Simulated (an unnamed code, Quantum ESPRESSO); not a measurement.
**Quantum ESPRESSO and the unnamed code on the carriers of TiO2 (invented, CdI2 type)**

Aim: do two plane-wave programs agree on the gap, masses and deformation potentials of TiO2 (invented, CdI2 type)?

Calculated with Quantum ESPRESSO 7.5 and the unnamed code; DFT PBE, scalar-relativistic, plane waves, GBRV ultrasoft pseudopotentials, in the first sound run; inputs show where later runs differ.

**1. The starting structure**

Symmetry: P-3m1, No. 164, trigonal system. Conventional cell: a = 2.991 Å, b = 2.991 Å, c = 5.497 Å, α = 90.00°, β = 90.00°, γ = 120.00°. Nearest to Ti lie 6 O at 1.98 Å. O has 3 Ti at 1.98 Å nearest. Farther neighbours and most contacts between anions are not listed.

**2. Ground state, Quantum ESPRESSO**

The self-consistent density of the unstrained cell, on which its band runs build.

scf.in

```
&CONTROL
  calculation = 'scf'
  prefix      = 'x'
  outdir      = './tmp'
  pseudo_dir  = './pseudo'
  tprnfor     = .true.
  tstress     = .true.
/
&SYSTEM
  ibrav       = 0
  nat         = 3
  ntyp        = 2
  ecutwfc     = 45.0
  ecutrho     = 270.0
  occupations = 'fixed'
  nbnd        = 14
/
&ELECTRONS
  conv_thr         = 1.0d-12
  mixing_beta      = 0.7
  electron_maxstep = 100
/
ATOMIC_SPECIES
 Ti     47.8670  Ti.upf
 O      15.9990  O.upf
CELL_PARAMETERS angstrom
     2.990746826    0.000000000    0.000000000
    -1.495373413    2.590062728    0.000000000
     0.000000000    0.000000000    5.496740465
ATOMIC_POSITIONS crystal
 Ti     0.000000000   0.000000000   0.000000000
 O      0.333333333   0.666666667   0.175730011
 O      0.666666667   0.333333333   0.824269989
K_POINTS automatic
 9 9 6 0 0 0
```

The run is started by

```bash
$ OMP_NUM_THREADS=1 mpirun -n 4 pw.x -nk 4 -in scf.in > scf.out
```

The program printed:

```text
Program PWSCF v.7.5

     This program is part of the open-source Quantum ESPRESSO suite
     for quantum simulation of materials; please cite
         "P. Giannozzi et al., J. Phys.:Condens. Matter 21 395502 (2009);
         "P. Giannozzi et al., J. Phys.:Condens. Matter 29 465901 (2017);
         "P. Giannozzi et al., J. Chem. Phys. 152 154105 (2020);
     in publications or presentations arising from this work. More details at

     Message from routine setup:
     using ibrav=0 with symmetry is DISCOURAGED, use correct ibrav instead

     G-vector sticks info
     --------------------
     sticks:   dense  smooth     PW     G-vecs:    dense   smooth      PW
     Sum         595     397    121                21445    11721    2065

     Using Slab Decomposition

     bravais-lattice index     =            0
     lattice parameter (alat)  =       5.6517  a.u.
     unit-cell volume          =     287.3371 (a.u.)^3
     number of atoms/cell      =            3
     number of atomic types    =            2
     number of electrons       =        24.00
     number of Kohn-Sham states=           14
     kinetic-energy cutoff     =      45.0000  Ry
     charge density cutoff     =     270.0000  Ry
     scf convergence threshold =      1.0E-12
     mixing beta               =       0.7000
     number of iterations used =            8  plain     mixing
     Exchange-correlation= SLA  PW   PBE  PBE
                           (   1   4   3   4   0   0   0)

     celldm(1)=   5.651692  celldm(2)=   0.000000  celldm(3)=   0.000000
     celldm(4)=   0.000000  celldm(5)=   0.000000  celldm(6)=   0.000000

     crystal axes: (cart. coord. in units of alat)
               a(1) = (   1.000000   0.000000   0.000000 )
               a(2) = (  -0.500000   0.866025   0.000000 )
               a(3) = (   0.000000   0.000000   1.837916 )

     reciprocal axes: (cart. coord. in units 2 pi/alat)
               b(1) = (  1.000000  0.577350 -0.000000 )
               b(2) = (  0.000000  1.154701  0.000000 )
               b(3) = (  0.000000 -0.000000  0.544095 )

     PseudoPot. # 1 for Ti read from file:
     ./pseudo/Ti.upf
     Pseudo is Ultrasoft + core correction, Zval = 12.0
     Using radial grid of  851 points,  6 beta functions with:
                l(1) =   0
                l(2) =   0
                l(3) =   1
                l(4) =   1
                l(5) =   2
                l(6) =   2
     Q(r) pseudized with  6 coefficients,  rinner =    1.000   1.000   1.000
                                                       1.000   1.000

     PseudoPot. # 2 for O  read from file:
     ./pseudo/O.upf
     Pseudo is Ultrasoft + core correction, Zval =  6.0
     Using radial grid of  737 points,  5 beta functions with:
                l(1) =   0
                l(2) =   0
                l(3) =   1
                l(4) =   1
                l(5) =   2
     Q(r) pseudized with  8 coefficients,  rinner =    0.900   0.900   0.900
                                                       0.900   0.900

     atomic species   valence    mass     pseudopotential
     Ti               12.00    47.86700     Ti( 1.00)
     O                 6.00    15.99900     O ( 1.00)

     12 Sym. Ops., with inversion, found

   Cartesian axes

     site n.     atom                  positions (alat units)
         1        Ti     tau(   1) = (   0.0000000   0.0000000   0.0000000  )
         2        O      tau(   2) = (  -0.0000000   0.5773503   0.3229769  )
         3        O      tau(   3) = (   0.5000000   0.2886751   1.5149387  )

     number of k points=    62
                       cart. coord. in units 2pi/alat
        k(    1) = (   0.0000000   0.0000000   0.0000000), wk =   0.0041152
        k(    2) = (   0.0000000   0.0000000   0.0906824), wk =   0.0082305
        k(    3) = (   0.0000000   0.0000000   0.1813649), wk =   0.0082305
        k(    4) = (   0.0000000   0.0000000  -0.2720473), wk =   0.0041152
        k(    5) = (   0.0000000   0.1283001   0.0000000), wk =   0.0246914
        k(    6) = (   0.0000000   0.1283001   0.0906824), wk =   0.0246914
        k(    7) = (   0.0000000   0.1283001   0.1813649), wk =   0.0246914
        k(    8) = (   0.0000000   0.1283001  -0.2720473), wk =   0.0246914
        k(    9) = (   0.0000000   0.2566001   0.0000000), wk =   0.0246914
        k(   10) = (   0.0000000   0.2566001   0.0906824), wk =   0.0246914
        k(   11) = (   0.0000000   0.2566001   0.1813649), wk =   0.0246914
        k(   12) = (   0.0000000   0.2566001  -0.2720473), wk =   0.0246914
        k(   13) = (   0.0000000   0.3849002   0.0000000), wk =   0.0246914
        k(   14) = (   0.0000000   0.3849002   0.0906824), wk =   0.0246914
        k(   15) = (   0.0000000   0.3849002   0.1813649), wk =   0.0246914
        k(   16) = (   0.0000000   0.3849002  -0.2720473), wk =   0.0246914
[...]
k(   55) = (   0.0000000   0.5132002  -0.0906824), wk =   0.0246914
        k(   56) = (   0.0000000   0.5132002  -0.1813649), wk =   0.0246914
        k(   57) = (  -0.1111111   0.3207501  -0.0906824), wk =   0.0493827
        k(   58) = (  -0.1111111   0.3207501  -0.1813649), wk =   0.0493827
        k(   59) = (  -0.1111111   0.4490502  -0.0906824), wk =   0.0493827
        k(   60) = (  -0.1111111   0.4490502  -0.1813649), wk =   0.0493827
        k(   61) = (  -0.2222222   0.5132002  -0.0906824), wk =   0.0493827
        k(   62) = (  -0.2222222   0.5132002  -0.1813649), wk =   0.0493827

     Dense  grid:    21445 G-vectors     FFT dimensions: (  30,  30,  60)

     Smooth grid:    11721 G-vectors     FFT dimensions: (  25,  25,  45)

     Check: negative core charge=   -0.000005

     Initial potential from superposition of free atoms

     starting charge      23.0000, renormalised to      24.0000

     negative rho (up, down):  1.256E-03 0.000E+00
     Starting wfcs are   18 randomized atomic wfcs

     per-process dynamical memory:    27.6 Mb

     Self-consistent Calculation

     iteration #  1     ecut=    45.00 Ry     beta= 0.70
     Davidson diagonalization with overlap
     ethr =  1.00E-02,  avg # of iterations =  2.0

     negative rho (up, down):  1.408E-03 0.000E+00

     total energy              =    -183.88308365 Ry
     estimated scf accuracy    <       0.55465858 Ry

     iteration #  2     ecut=    45.00 Ry     beta= 0.70
     Davidson diagonalization with overlap
     ethr =  2.31E-03,  avg # of iterations =  5.8

     negative rho (up, down):  1.068E-03 0.000E+00

     total energy              =    -182.27089647 Ry
     estimated scf accuracy    <      14.92308840 Ry

[...]
0.3858   3.4695   3.8115   3.8115   6.7009   6.7009

          k = 0.0000 0.0000 0.1814 (  1420 PWs)   bands (ev):

   -52.3322 -28.6051 -28.3245 -28.3245 -13.3731 -11.6138   0.3868   0.3868
     0.4210   3.2428   3.8088   3.8088   6.7000   6.7000

          k = 0.0000 0.0000-0.2720 (  1426 PWs)   bands (ev):

   -52.3322 -28.6052 -28.3245 -28.3245 -13.3688 -11.6206   0.3873   0.3873
     0.4885   3.1257   3.8074   3.8074   6.6995   6.6995

          k = 0.0000 0.1283 0.0000 (  1451 PWs)   bands (ev):

   -52.3240 -28.5903 -28.3948 -28.3377 -13.2276 -11.6752   0.3262   0.4251
     0.5099   3.2033   3.5563   3.7841   6.8662   6.9768

          k = 0.0000 0.1283 0.0907 (  1456 PWs)   bands (ev):

   -52.3240 -28.5904 -28.3948 -28.3377 -13.2236 -11.6810   0.2983   0.4970
     0.5094   3.2145   3.5579   3.6868   6.8659   6.9760

          k = 0.0000 0.1283 0.1814 (  1452 PWs)   bands (ev):

   -52.3240 -28.5904 -28.3948 -28.3377 -13.2152 -11.6932   0.2897   0.5102
     0.6002   3.2161   3.5145   3.5554   6.8573   6.9755

          k = 0.0000 0.1283-0.2720 (  1442 PWs)   bands (ev):

   -52.3240 -28.5905 -28.3948 -28.3377 -13.2108 -11.6996   0.2934   0.5117
     0.6481   3.1851   3.4598   3.5514   6.8493   6.9757

          k = 0.0000 0.2566 0.0000 (  1461 PWs)   bands (ev):

   -52.3030 -28.5766 -28.5451 -28.3709 -12.8337 -11.8633   0.2815   0.8161
     0.8713   2.1054   3.0945   4.0176   7.0743   7.4530

          k = 0.0000 0.2566 0.0907 (  1460 PWs)   bands (ev):

   -52.3030 -28.5766 -28.5452 -28.3709 -12.8314 -11.8659   0.2372   0.8140
     0.9256   2.1264   3.0987   3.9840   7.0738   7.4528

          k = 0.0000 0.2566 0.1814 (  1456 PWs)   bands (ev):

   -52.3030 -28.5766 -28.5452 -28.3709 -12.8242 -11.8748   0.2007   0.8142
     0.9856   2.1739   3.0978   3.8997   7.0561   7.4533

          k = 0.0000 0.2566-0.2720 (  1452 PWs)   bands (ev):

   -52.3030 -28.5766 -28.5452 -28.3709 -12.8191 -11.8812   0.2016   0.8164
     1.0000   2.1979   3.0927   3.8503   7.0395   7.4539

          k = 0.0000 0.3849 0.0000 (  1446 PWs)   bands (ev):

   -52.2789 -28.7632 -28.5070 -28.4084 -12.4861 -11.9527   0.0909   1.0785
     1.1085   1.8978   2.8073   3.7932   7.1245   7.7109

          k = 0.0000 0.3849 0.0907 (  1461 PWs)   bands (ev):

   -52.2789 -28.7632 -28.5071 -28.4084 -12.4890 -11.9489   0.0631   1.0601
     1.1045   1.9429   2.8137   3.8269   7.1198   7.7108

          k = 0.0000 0.3849 0.1814 (  1461 PWs)   bands (ev):

   -52.2789 -28.7632 -28.5071 -28.4084 -12.4868 -11.9511   0.0308   1.0296
     1.1024   2.0441   2.8165   3.8222   7.1055   7.7117

          k = 0.0000 0.3849-0.2720 (  1464 PWs)   bands (ev):

   -52.2790 -28.7632 -28.5071 -28.4084 -12.4815 -11.9572   0.0252   1.0180
     1.1041   2.1019   2.8129   3.7822   7.0959   7.7126

          k = 0.0000 0.5132 0.0000 (  1466 PWs)   bands (ev):

[...]
k = 0.0000 0.5132 0.0907 (  1457 PWs)   bands (ev):

[...]
k = 0.0000 0.5132 0.1814 (  1464 PWs)   bands (ev):

[...]
k = 0.0000 0.5132-0.2720 (  1458 PWs)   bands (ev):

[...]
k = 0.1111 0.1925 0.0000 (  1456 PWs)   bands (ev):

[...]
k = 0.1111 0.1925-0.2720 (  1452 PWs)   bands (ev):

[...]
k = 0.1111 0.3208-0.2720 (  1458 PWs)   bands (ev):

[...]
k = 0.1111 0.4491-0.2720 (  1468 PWs)   bands (ev):

[...]
k = 0.1111 0.5774-0.2720 (  1466 PWs)   bands (ev):

[...]
k = 0.2222 0.3849 0.0907 (  1473 PWs)   bands (ev):

[...]
k = 0.2222 0.3849 0.1814 (  1467 PWs)   bands (ev):

[...]
k = 0.2222 0.3849-0.2720 (  1486 PWs)   bands (ev):

[...]
k = 0.2222 0.5132 0.0000 (  1471 PWs)   bands (ev):

[...]
k = 0.2222 0.5132 0.0907 (  1473 PWs)   bands (ev):

[...]
k = 0.2222 0.5132 0.1814 (  1478 PWs)   bands (ev):

[...]
k = 0.2222 0.5132-0.2720 (  1482 PWs)   bands (ev):

[...]
k = 0.3333 0.5774 0.0000 (  1476 PWs)   bands (ev):

[...]
k = 0.3333 0.5774 0.0907 (  1473 PWs)   bands (ev):

[...]
k = 0.3333 0.5774 0.1814 (  1482 PWs)   bands (ev):

[...]
k = 0.3333 0.5774-0.2720 (  1506 PWs)   bands (ev):

[...]
k = 0.0000 0.1283-0.0907 (  1456 PWs)   bands (ev):

[...]
k = 0.0000 0.1283-0.1814 (  1452 PWs)   bands (ev):

[...]
k = 0.0000 0.2566-0.0907 (  1460 PWs)   bands (ev):

[...]
k = 0.0000 0.2566-0.1814 (  1456 PWs)   bands (ev):

[...]
k = 0.0000 0.3849-0.0907 (  1461 PWs)   bands (ev):

[...]
k = 0.0000 0.3849-0.1814 (  1461 PWs)   bands (ev):

[...]
k = 0.0000 0.5132-0.0907 (  1457 PWs)   bands (ev):

   -52.2632 -28.8850 -28.4785 -28.4327 -12.4683 -11.7840  -0.3770   1.2204
[...]
k = 0.0000 0.5132-0.1814 (  1464 PWs)   bands (ev):

   -52.2632 -28.8850 -28.4785 -28.4327 -12.4705 -11.7812  -0.3958   1.2157
[...]
k =-0.1111 0.3208-0.0907 (  1463 PWs)   bands (ev):

   -52.2868 -28.6789 -28.5244 -28.4166 -12.5337 -11.9936   0.3352   0.8164
[...]
k =-0.1111 0.3208-0.1814 (  1461 PWs)   bands (ev):

   -52.2868 -28.6789 -28.5244 -28.4166 -12.5278 -12.0001   0.2871   0.8068
     1.1775   2.0568   2.6095   3.9196   7.2875   7.5901

          k =-0.1111 0.4491-0.0907 (  1464 PWs)   bands (ev):

   -52.2669 -28.8220 -28.4894 -28.4601 -12.3715 -11.9280  -0.0204   0.8461
     1.5167   2.2325   2.4806   3.5268   7.1692   7.7548

          k =-0.1111 0.4491-0.1814 (  1469 PWs)   bands (ev):

   -52.2669 -28.8220 -28.4894 -28.4601 -12.3724 -11.9267  -0.0433   0.8251
     1.5022   2.3046   2.4835   3.5480   7.1644   7.7549

          k =-0.2222 0.5132-0.0907 (  1473 PWs)   bands (ev):

   -52.2563 -28.8061 -28.5823 -28.4673 -12.2179 -11.9552   0.2062   0.6277
     1.6104   2.2507   2.4722   3.2295   7.0278   7.8357

          k =-0.2222 0.5132-0.1814 (  1478 PWs)   bands (ev):

   -52.2563 -28.8061 -28.5823 -28.4673 -12.2195 -11.9535   0.1909   0.6101
     1.6216   2.2446   2.5054   3.2429   7.0376   7.8401

     highest occupied, lowest unoccupied level (ev):     4.0186    6.6995

!    total energy              =    -184.20122635 Ry
     estimated scf accuracy    <          6.8E-13 Ry

     The total energy is the sum of the following terms:
     one-electron contribution =    -149.86590385 Ry
     hartree contribution      =      82.75971046 Ry
     xc contribution           =     -32.59553019 Ry
     ewald contribution        =     -84.49950276 Ry

     convergence has been achieved in  29 iterations

     negative rho (up, down):  1.184E-03 0.000E+00

     Forces acting on atoms (cartesian axes, Ry/au):

     atom    1 type  1   force =     0.00000000    0.00000000    0.00000000
     atom    2 type  2   force =    -0.00000000    0.00000000   -0.00011894
     atom    3 type  2   force =     0.00000000    0.00000000    0.00011894

     Total force =     0.000168     Total SCF correction =     0.000001

     Computing stress (Cartesian axis) and pressure

     negative rho (up, down):  1.184E-03 0.000E+00
          total   stress  (Ry/bohr**3)                   (kbar)     P=       -0.66
  -0.00000471  -0.00000000   0.00000000           -0.69       -0.00        0.00
  -0.00000000  -0.00000471   0.00000000           -0.00       -0.69        0.00
   0.00000000   0.00000000  -0.00000408            0.00        0.00       -0.60

     Writing all to output data dir ./tmp/x.save/ :
     XML data file, charge density, pseudopotentials, collected wavefunctions

   JOB DONE.
```

Elapsed: 12 s, on 4 MPI ranks of Arm Neoverse V2, shared host; peak memory 0.09 GiB; 48 s of CPU time.

This step gave:

```
free energy                  : -2506.1854 eV
energy per atom              : -835.3951 eV
volume per atom              : 14.19 Å³
pressure                     : -0.06600 GPa
gap on the ground-state mesh : 2.681 eV
```

At this level the gap is 2.68 eV on the k-mesh of the self-consistent run, which can miss the band edges.

(Continued in part 2 of 4.)

[Launcher and loader lines and one remark on files are left out of these logs.]

[Logs are printed without paths, hosts, clocks, repeated set-up lines and the standing remarks that a program may print on its own settings, such as how far it seeks lower states.]

[Hosts, paths, dates, database ids (printed as entryN), source tags and the programs' standing remarks are cut or masked in the printed files.]
